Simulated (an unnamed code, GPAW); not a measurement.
**CuCl (110), 5 units in an electric field**

Aim: the dipole that a field along the normal induces in CuCl (110), 5 units.

Main program and level: GPAW 26.7.0 and the unnamed code; unnamed-code plane waves; layer without images along its normal, relaxation of atoms and in-plane cell; PAW set soft_1, in the first sound run; inputs show where later runs differ.

**1. Set-up**

The cell holds 10 atoms: 5 Cu and 5 Cl. Its edges and angles: a = 3.825 Å, b = 5.410 Å, c = 25.651 Å, α = 90.0°, β = 90.0°, γ = 90.0°. It derives from CuCl (zincblende CuCl). Vacuum lies along c.

**2. Relaxing the atoms**

Forces are removed first; all later runs use this geometry.

The input, input.yaml:

```yaml
crystal:
  lattice:
    - [3.82544769, 0.0, 0.0]
    - [0.0, 5.41, 0.0]
    - [0.0, 0.0, 25.6508953724]
  atoms:
    - { symbol: Cu, position: [0.5, 0.5, 0.3508649452] }
    - { symbol: Cl, position: [0.0, 0.75, 0.3508649452] }
    - { symbol: Cu, position: [0.0, 0.0, 0.4254324726] }
    - { symbol: Cl, position: [0.5, 0.25, 0.4254324726] }
    - { symbol: Cu, position: [0.5, 0.5, 0.5] }
    - { symbol: Cl, position: [0.0, 0.75, 0.5] }
    - { symbol: Cu, position: [0.0, 0.0, 0.5745675274] }
    - { symbol: Cl, position: [0.5, 0.25, 0.5745675274] }
    - { symbol: Cu, position: [0.5, 0.5, 0.6491350548] }
    - { symbol: Cl, position: [0.0, 0.75, 0.6491350548] }
  periodic: [true, true, false]
kpoints:
  mp_grid: { grid: [7, 5, 1] }
hamiltonian:
  xc: pbe
  pseudopotentials: { kind: paw, paw: { folder: soft_1 } }
scf:
  occupations: { method: fermi_dirac, width: 0.05 }
relax:
  f_tol: 0.01
  max_steps: 90
  cell: {}
```

Command:

```console
> dft run input.yaml --threads 4 --pin off --max-ram 8192MiB --backend cpu --events-out ev --progress --plain --runs-dir out
```

Numbers of over 12 decimals in the logs are rounded to 6 here.

Output:

```text
Warning: crystal.periodic: the lattice vector that does not repeat stood 0.000° off the slab's normal, 25.651 Å along it as the deck builds it. The run solves the slab on a vector along the normal, 39.102 Å long, with every atom where it was (on the deck's vector they left 18.00 Å outside them, and the widest stretch free of ions among them is 1.91 Å). A fractional position that the run reports is one of the run's ce [...]
crystal.periodic: the lattice vector that does not repeat stood 0.000° off the slab's normal, 25.651 Å along it as the deck builds it. The run solves the slab on a vector along the normal, 39.102 Å long, with every atom where it was (on the deck's vector they left 18.00 Å outside them, and the widest stretch free of ions among them is 1.91 Å). A fractional position that the run reports is one of the run's cell, which [...]
Engine: dft, x86_64-unknown-linux-gnu
Pseudopotentials: kind: paw
Pseudopotential: Cu, paw, valence charge 19, recommended cutoff 420 eV (normal), soft_1/Cu.paw
Pseudopotential: Cl, paw, valence charge 7, recommended cutoff 420 eV (normal), soft_1/Cl.paw
Functional definition: PBE
  parameter kappa = 0.804
  parameter beta = 0.066725
  exchange = pbe_x(kappa = kappa, mu = beta*pi^2/3)
  correlation = pbe_c(beta = beta)
Crystal: 10 atoms, lattice volume = 809.238 Å³
Basis set: ecut = 420 eV, 15769 PW (Γ), exchange–correlation on 54×80×540 points (8 copies of the dense FFT grid, shifted against one another)
Bands: 78, of which v1, the nominal top of the filled ones, is band 65 counted from 1 (64 counted from 0)
Symmetry: 4 space group operations
Space group: Pmm2 (ITA 25), of the structure as read, at distance tolerance 9.3e-5 Å
k-points: 12 of 35 (time reversal used)
Non-local potential: Cu, projectors of the file, l = 0: 3, l = 1: 2, l = 2: 3, l = 3: 1
Non-local potential: Cl, projectors of the file, l = 0: 2, l = 1: 2, l = 2: 1
PAW form: soft (Blöchl's): semilocal exchange-correlation on the pseudo side does not see the compensation charge
PAW one-centre angular grid: Cu, 590 points (default); XC on 64 Gauss nodes
PAW one-centre angular grid: Cl, 110 points (default); XC on 64 Gauss nodes
Initial density: superposition of atomic densities (neutral atoms: chi_scale 0, normalization atom)
Initial wavefunctions: pseudopotential atomic-orbital guess
Functional: x = pbe(κ = 0.804, μ = 0.219515), c = pbe(β = 0.066725)
SCF iter   1: F=—  HF=-38527.722742 eV  |F-HF|=—  |Δ(HF+E_count)|=         —  Δρ=2.79e-2  dr2=5.88e0  ethr=3.10e-3  ⟨swp⟩=12.0  Hψ=5369  notcnv=0  defer=13
preconditioner: auto → LDOS  [metal: Δε(μ)=0.074 eV  Ē_g=8.490 eV  σ=0.050 eV  W_gap=0.32  n_scr=96 (ndim 8)  ℏωp=12.4 eV  f_vac=0.725  D(μ)=0.77/eV (n_scr^D=4)  β→1.0]
SCF iter   2: F=—  HF=-38526.995144 eV  |F-HF|=—  |Δ(HF+E_count)|=   7.28e-1  Δρ=2.29e-2  dr2=2.51e0  ethr=3.10e-3  ⟨swp⟩=4.5  Hψ=2420  notcnv=0  defer=59
preconditioner: auto → Resta (q_TF=auto, 2.012 Å⁻¹)  ε∞=3.0  [insulator: Δε(μ)=1.072 eV  Ē_g=8.750 eV  σ=0.050 eV  W_gap=1.00  n_scr=96 (ndim 8)  ℏωp=12.4 eV  f_vac=0.731  D(μ)=0.00/eV (n_scr^D=0)  ε∞_Penn≈3.0  vacuum switching on, ρ_ref=5.6e-3 e/Å³  β→0.5]
SCF iter   3: F=—  HF=-38526.462097 eV  |F-HF|=—  |Δ(HF+E_count)|=   5.33e-1  Δρ=8.53e-3  dr2=3.97e-1  ethr=1.93e-3  ⟨swp⟩=3.7  Hψ=2147  notcnv=0  defer=72
SCF iter   4: F=—  HF=-38526.383276 eV  |F-HF|=—  |Δ(HF+E_count)|=   7.88e-2  Δρ=1.39e-3  dr2=1.14e-2  ethr=3.06e-4  ⟨swp⟩=2.8  Hψ=1696  notcnv=0  defer=62
SCF iter   5: F=—  HF=-38526.389623 eV  |F-HF|=—  |Δ(HF+E_count)|=   6.35e-3  Δρ=1.35e-3  dr2=8.86e-3  ethr=8.81e-6  ⟨swp⟩=3.2  Hψ=1976  notcnv=0  defer=62
SCF iter   6: F=—  HF=-38526.389466 eV  |F-HF|=—  |Δ(HF+E_count)|=   1.58e-4  Δρ=2.80e-4  dr2=4.68e-4  ethr=6.82e-6  ⟨swp⟩=2.5  Hψ=1331  notcnv=0  defer=62
SCF iter   7: F=—  HF=-38526.390520 eV  |F-HF|=—  |Δ(HF+E_count)|=   1.05e-3  Δρ=1.04e-4  dr2=6.93e-5  ethr=3.60e-7  ⟨swp⟩=2.8  Hψ=1695  notcnv=0  defer=62
SCF iter   8: F=—  HF=-38526.390334 eV  |F-HF|=—  |Δ(HF+E_count)|=   1.86e-4  Δρ=1.01e-4  dr2=5.16e-5  ethr=5.33e-8  ⟨swp⟩=2.7  Hψ=1823  notcnv=0  defer=62
SCF iter   9: F=—  HF=-38526.390321 eV  |F-HF|=—  |Δ(HF+E_count)|=   1.36e-5  Δρ=2.11e-5  dr2=2.39e-6  ethr=3.97e-8  ⟨swp⟩=2.4  Hψ=1646  notcnv=0  defer=62
SCF iter  10: F=—  HF=-38526.390340 eV  |F-HF|=—  |Δ(HF+E_count)|=   1.94e-5  Δρ=6.15e-6  dr2=3.02e-7  ethr=1.84e-9  ⟨swp⟩=3.3  Hψ=1908  notcnv=0  defer=62
SCF iter  11: F=-38526.390342 eV  HF=-38526.390342 eV  |F-HF|=1.60e-7  |Δ(HF+E_count)|=   1.88e-6  Δρ=1.92e-6  dr2=3.46e-8  ethr=7.69e-11  ⟨swp⟩=6.0  Hψ=3863  notcnv=0
SCF 1 converged in 11 iterations: F = -38526.390342 eV  dr2 = 3.46e-8
  greatest PAW one-centre occupation: 1.000 electrons in one spin orbital (limit 2), on the Cu atom at site 8 (counted from 0), in its partial waves of l = 0
relax step   1: F+E_penalty+E_count = -38526.39034222 eV  Δ(F+E_penalty+E_count) = +0.000e0 eV  max|allowed force component| = 6.792e-1 eV/Å  Δτ_max = 0.0000 Å  P = -1.123 N/m  Ω = 809.238 Å³  fix = [c, alpha, beta]  reactions: c +0.000 N/m  (11 SCF iters, dr2 threshold 1.00e-7 eV, accepted)
Crystal: 10 atoms, lattice volume = 813.684 Å³
Basis set: ecut = 420 eV, 15893 PW (Γ), exchange–correlation on 54×80×540 points (8 copies of the dense FFT grid, shifted against one another)
Initial density: handed on by an earlier stage of this run
Initial wavefunctions: those handed on with the density
iter 1 solved again at ethr=9.33e-5 eV; its pass at ethr=3.10e-3 eV (dr2=1.21e-1 eV) is discarded
SCF iter   1: F=—  HF=-38526.690575 eV  |F-HF|=—  |Δ(HF+E_count)|=         —  Δρ=5.20e-3  dr2=1.20e-1  ethr=9.33e-5  ⟨swp⟩=5.1  Hψ=5097  notcnv=0
preconditioner: auto → Resta (q_TF=auto, 2.010 Å⁻¹)  ε∞=3.0  [insulator: Δε(μ)=0.704 eV  Ē_g=8.676 eV  σ=0.050 eV  W_gap=1.00  n_scr=100 (ndim 8)  ℏωp=12.3 eV  f_vac=0.735  D(μ)=0.00/eV (n_scr^D=0)  ε∞_Penn≈3.0  vacuum switching on, ρ_ref=5.5e-3 e/Å³]
SCF iter   2: F=—  HF=-38526.680811 eV  |F-HF|=—  |Δ(HF+E_count)|=   9.76e-3  Δρ=3.72e-3  dr2=6.56e-2  ethr=9.24e-5  ⟨swp⟩=2.4  Hψ=1884  notcnv=0
SCF iter   3: F=—  HF=-38526.664389 eV  |F-HF|=—  |Δ(HF+E_count)|=   1.64e-2  Δρ=1.55e-3  dr2=9.01e-3  ethr=5.05e-5  ⟨swp⟩=2.0  Hψ=1882  notcnv=0  defer=39
SCF iter   4: F=—  HF=-38526.662927 eV  |F-HF|=—  |Δ(HF+E_count)|=   1.46e-3  Δρ=3.85e-4  dr2=5.27e-4  ethr=6.93e-6  ⟨swp⟩=2.6  Hψ=1689  notcnv=0  defer=40
SCF iter   5: F=—  HF=-38526.663221 eV  |F-HF|=—  |Δ(HF+E_count)|=   2.94e-4  Δρ=4.65e-4  dr2=1.03e-3  ethr=4.06e-7  ⟨swp⟩=3.0  Hψ=1843  notcnv=0  defer=40
[...]
relax step   7: F+E_penalty+E_count = -38527.28666095 eV  Δ(F+E_penalty+E_count) = -1.271e-2 eV  max|allowed force component| = 3.687e-2 eV/Å  Δτ_max = 0.0665 Å  P = +0.070 N/m  Ω = 778.455 Å³  energy of the carried Pulay correction = +5.059e-3 eV  fix = [c, alpha, beta]  reactions: c +0.000 N/m  (9 SCF iters, dr2 threshold 3.39e-7 eV, accepted)
relax step   8: F+E_penalty+E_count = -38527.28913118 eV  Δ(F+E_penalty+E_count) = -2.470e-3 eV  max|allowed force component| = 9.042e-2 eV/Å  Δτ_max = 0.0953 Å  P = +0.102 N/m  Ω = 768.013 Å³  energy of the carried Pulay correction = +6.851e-3 eV  fix = [c, alpha, beta]  reactions: c +0.000 N/m  (9 SCF iters, dr2 threshold 8.50e-8 eV, accepted)
relax step   9: F+E_penalty+E_count = -38527.28777419 eV  Δ(F+E_penalty+E_count) = +1.357e-3 eV  max|allowed force component| = 6.381e-2 eV/Å  Δτ_max = 0.0388 Å  P = -0.156 N/m  Ω = 774.921 Å³  energy of the carried Pulay correction = +5.661e-3 eV  fix = [c, alpha, beta]  (8 SCF iters, dr2 threshold 5.11e-7 eV, rejected (line search))
relax step  10: F+E_penalty+E_count = -38527.29230768 eV  Δ(F+E_penalty+E_count) = -3.177e-3 eV  max|allowed force component| = 2.038e-2 eV/Å  Δτ_max = 0.0192 Å  P = +0.055 N/m  Ω = 768.769 Å³  energy of the carried Pulay correction = +6.720e-3 eV  fix = [c, alpha, beta]  reactions: c +0.000 N/m  (12 SCF iters, accepted)
relax step  11: F+E_penalty+E_count = -38527.29251763 eV  Δ(F+E_penalty+E_count) = -2.099e-4 eV  max|allowed force component| = 3.546e-3 eV/Å  Δτ_max = 0.0204 Å  P = +0.019 N/m  Ω = 772.109 Å³  energy of the carried Pulay correction = +6.143e-3 eV  fix = [c, alpha, beta]  reactions: c +0.000 N/m  (9 SCF iters, dr2 threshold 2.60e-8 eV, accepted)
Basis set: ecut = 420 eV, 15151 PW (Γ), exchange–correlation on 54×72×540 points (8 copies of the dense FFT grid, shifted against one another)
Initial wavefunctions: pseudopotential atomic-orbital guess (no wavefunctions were taken with the density)
iter 1 solved again at ethr=5.32e-6 eV; its pass at ethr=3.10e-3 eV (dr2=6.91e-3 eV) is discarded
SCF iter   1: F=—  HF=-38527.287305 eV  |F-HF|=—  |Δ(HF+E_count)|=         —  Δρ=6.25e-5  dr2=8.53e-6  ethr=5.32e-6  ⟨swp⟩=5.8  Hψ=8815  notcnv=0
eigensolver tolerance schedule: the retry pair's looser diagonalisation over-reported the residual by 809.29 of it (diagonalisation noise at an unbounded share of the residual, at the tolerance the schedule requests for it); recorded, not acted on — ethr = c·dr2/N_el stays at c = 1.0e-1
preconditioner: auto → Resta (q_TF=auto, 2.027 Å⁻¹)  ε∞=2.9  [insulator: Δε(μ)=1.140 eV  Ē_g=9.099 eV  σ=0.050 eV  W_gap=1.00  n_scr=96 (ndim 8)  ℏωp=12.7 eV  f_vac=0.737  D(μ)=0.00/eV (n_scr^D=0)  ε∞_Penn≈2.9  vacuum switching on, ρ_ref=6.0e-3 e/Å³]
SCF iter   2: F=—  HF=-38527.287158 eV  |F-HF|=—  |Δ(HF+E_count)|=   1.47e-4  Δρ=2.03e-4  dr2=1.73e-4  ethr=6.56e-9  ⟨swp⟩=4.6  Hψ=2835  notcnv=0
SCF iter   3: F=—  HF=-38527.287189 eV  |F-HF|=—  |Δ(HF+E_count)|=   3.13e-5  Δρ=1.86e-4  dr2=1.56e-4  ethr=6.56e-9  ⟨swp⟩=4.1  Hψ=2317  notcnv=0
SCF iter   4: F=—  HF=-38527.287138 eV  |F-HF|=—  |Δ(HF+E_count)|=   5.12e-5  Δρ=9.59e-6  dr2=3.57e-7  ethr=6.56e-9  ⟨swp⟩=3.7  Hψ=2118  notcnv=0
SCF iter   5: F=—  HF=-38527.287128 eV  |F-HF|=—  |Δ(HF+E_count)|=   1.01e-5  Δρ=7.27e-6  dr2=2.31e-7  ethr=2.75e-10  ⟨swp⟩=2.9  Hψ=2043  notcnv=0
SCF iter   6: F=—  HF=-38527.287128 eV  |F-HF|=—  |Δ(HF+E_count)|=   4.46e-9  Δρ=2.13e-6  dr2=9.64e-9  ethr=1.77e-10  ⟨swp⟩=2.2  Hψ=1392  notcnv=0
SCF iter   7: F=—  HF=-38527.287128 eV  |F-HF|=—  |Δ(HF+E_count)|=   4.00e-8  Δρ=1.01e-6  dr2=3.50e-9  ethr=7.41e-12  ⟨swp⟩=2.8  Hψ=2036  notcnv=0
SCF iter   8: F=—  HF=-38527.287128 eV  |F-HF|=—  |Δ(HF+E_count)|=   2.04e-9  Δρ=7.18e-7  dr2=2.04e-9  ethr=2.69e-12  ⟨swp⟩=2.7  Hψ=1760  notcnv=0
SCF iter   9: F=—  HF=-38527.287128 eV  |F-HF|=—  |Δ(HF+E_count)|=  2.62e-10  Δρ=2.32e-7  dr2=1.97e-10  ethr=1.57e-12  ⟨swp⟩=2.7  Hψ=1504  notcnv=0
SCF iter  10: F=-38527.287128 eV  HF=-38527.287128 eV  |F-HF|=1.67e-10  |Δ(HF+E_count)|=  5.53e-10  Δρ=5.35e-8  dr2=1.18e-11  ethr=1.00e-12  ⟨swp⟩=5.4  Hψ=4437  notcnv=0
SCF 12 converged in 10 iterations: F = -38527.287128 eV  dr2 = 1.18e-11
relax step  12: F+E_penalty+E_count = -38527.28712801 eV  Δ(F+E_penalty+E_count) = +5.390e-3 eV  max|allowed force component| = 3.278e-3 eV/Å  Δτ_max = 0.0000 Å  P = +0.003 N/m  Ω = 772.109 Å³  fix = [c, alpha, beta]  reactions: c +0.000 N/m  stress off target by 4.39e-3 N/m on what of the cell is left free  SCF on the basis re-selected at this cell (its energy is not comparable with the rows above)  (10 SCF iters)
basis re-selected at this cell: Δ(F+E_penalty+E_count) = +5.390e-3 eV, ΔP = -0.016 N/m vs the last step (what re-selecting the basis moved, of the pressure what is left beyond the Pulay correction that the steps carried, after the strain that the cell walked since its last selection, with what the two solves' SCF thresholds leave and, on support functions, any second-order correction that the steps lacked; it is no measure of the basis error at this ecutwfc). The dense FFT grid was sized anew with the basis: this SCF ran on 27×36×270 points, the steps before it on 27×40×270, so part of this shift can come from that change (see relax.cell in the input reference). [rest of the remark cut]
SCF converged after 10 iterations
Free energy (F): -38527.287128 eV
Harris-Foulkes:  -38527.287128 eV  (|F-HF|=1.67e-10)
Internal energy: -38527.287127 eV  (E = F + TS)
E sigma→0 (E₀):  -38527.287127 eV
Entropy (-TS):   -0.000001 eV (-0.000 meV/atom)
Fermi energy:    -4.626392 eV
--- Per-component energies (eV) ---
  E_band       = -4218.836117
  E_kinetic    = 2060.937785
  E_local      = -558116.631114  (includes V_loc(G=0)·N_el)
  E_nonlocal   = 4678.302130
  E_hartree    = 275986.352587
  E_xc         = -869.871013
  E_vxc        = -1011.429315  (∫ρ·V_xc dr)
  E_paw        = -12416.546654  (= ΣΔE_a)
  E_vpaw       = -3802.726418  (= ΣTr[D̂ρ^β])
  E_aug_tail   = 0.005205  (compensation charges beyond the density's cutoff)
  E_ewald      = 250150.163948
  E_smearing   = -0.000001  (= −TS)
  E_closure    = -0.000000  (closes the sum)
  Σ components = -38527.287128   (vs F -38527.287128, Δ=0.00e0)
--- Forces (eV/Å), atoms counted from 1 ---
  atom   1  Cu     0.00000000    -0.00327799     0.00280857
  atom   2  Cl     0.00000000     0.00058735     0.00059849
  atom   3  Cu    -0.00000000     0.00055621    -0.00010142
  atom   4  Cl     0.00000000     0.00168495     0.00106196
  atom   5  Cu     0.00000000     0.00233066     0.00000000
  atom   6  Cl     0.00000000    -0.00143225     0.00000000
  atom   7  Cu    -0.00000000     0.00055621     0.00010142
  atom   8  Cl     0.00000000     0.00168495    -0.00106196
  atom   9  Cu     0.00000000    -0.00327799    -0.00280857
  atom  10  Cl     0.00000000     0.00058735    -0.00059849
  max |Σ_I F_I| component: 5.38e-7 eV/Å
--- 2D stress c σ (N/m, compression-positive) ---
        0.004395       0.000000       0.000000
        0.000000       0.000760       0.000000
        0.000000       0.000000       0.000000
  P = ½ c Tr σ = 0.0026 N/m
--- Relaxed structure (11 steps of the walk, 10 accepted, 1 SCFs on fresh bases) ---
  F+E_penalty+E_count = -38527.28712801 eV   max|allowed force component| = 3.278e-3 eV/Å   (the final SCF, on the basis selected at the relaxed cell)
  cell:  # Å, volume = 772.1090 Å³
    - [3.778862, 0.0, 0.0]
    - [0.0, 5.225417, 0.0]
    - [0.0, 0.0, 39.101791]
  atoms:
    - { symbol: Cu, position: [0.500000, 0.600447, 0.246998] }
    - { symbol: Cl, position: [0, 0.748797, 0.220968] }
    - { symbol: Cu, position: [0, -0.074986, 0.273384] }
    - { symbol: Cl, position: [0.500000, 0.234177, 0.278416] }
    - { symbol: Cu, position: [0.500000, 0.481756, 0.328002] }
    - { symbol: Cl, position: [0, 0.751375, 0.328002] }
    - { symbol: Cu, position: [0, -0.074986, 0.382619] }
    - { symbol: Cl, position: [0.500000, 0.234177, 0.377587] }
    - { symbol: Cu, position: [0.500000, 0.600447, 0.409005] }
    - { symbol: Cl, position: [0, 0.748797, 0.435035] }
```

Run time: 2.7 min. Hardware: 4 threads of Intel Xeon Platinum 8375C at 2.90GHz (Ice Lake), shared host; peak memory 1.9 GiB.

This run has no spin polarisation, although Cu can carry a moment.

Step by step:

| step | energy less that of the first step (eV) | largest force component (eV/Å) | volume (Å³) |
| --- | --- | --- | --- |
| 1 | 0.0000 | 0.6792 | 809.24 |
| 2 | -0.2727 | 0.5289 | 813.68 |
| 3 | -0.5607 | 0.3273 | 813.86 |
| 4 | -0.7217 | 0.2206 | 813.23 |
| 5 | -0.8252 | 0.1260 | 807.87 |
| 6 | -0.8836 | 0.0736 | 792.04 |
| 7 | -0.8963 | 0.0369 | 778.45 |
| 8 | -0.8988 | 0.0904 | 768.01 |
| 9 | -0.8974 | 0.0638 | 774.92 |
| 10 | -0.9020 | 0.0204 | 768.77 |
| 11 | -0.9022 | 0.0035 | 772.11 |
| 12* | -0.8968 | 0.0033 | 772.11 |

Relaxation steps marked * repeat the geometry before them on a plane-wave basis chosen anew for their cell, so energy and pressure can jump there. Relaxation step 9 was tried and not accepted.

Forces are held to the 4 operations that the run works with; a distortion that breaks them can't arise in this run.

```csv
cell as run,before,after,change
a (Å),3.825,3.779,-1.2 %
b (Å),5.410,5.225,-3.4 %
```

The atoms that moved most (Å, along periodic axes as changes of fractional coordinates times the final cell, across vacuum about the mean position):

```
atom     dx      dy      dz  length
 Cu1  0.000   0.525   0.658   0.842
 Cu9  0.000   0.525  -0.658   0.842
 Cu3  0.000  -0.392  -0.223   0.451
 Cu7  0.000  -0.392   0.223   0.451
Cl10  0.000  -0.006   0.360   0.360
 Cl2  0.000  -0.006  -0.360   0.360
 Cu5  0.000  -0.095   0.000   0.095
 Cl4  0.000  -0.083  -0.026   0.087
```

Numbers from this step:

| Property | Result |
| --- | --- |
| free energy | -38527.2871 eV |
| gap by band count | 1.139 eV |
| symmetry operations | 4 |

The relaxation lowered the energy of the cell by 0.897 eV.

[end of part 1 of 3]

[Logs are printed without paths, hosts, clocks, repeated set-up lines and the standing remarks that a program may print on its own settings, such as how far it seeks lower states.]

[Hosts, paths, dates, database ids (printed as entryN), source tags and the programs' standing remarks are cut or masked in the printed files.]
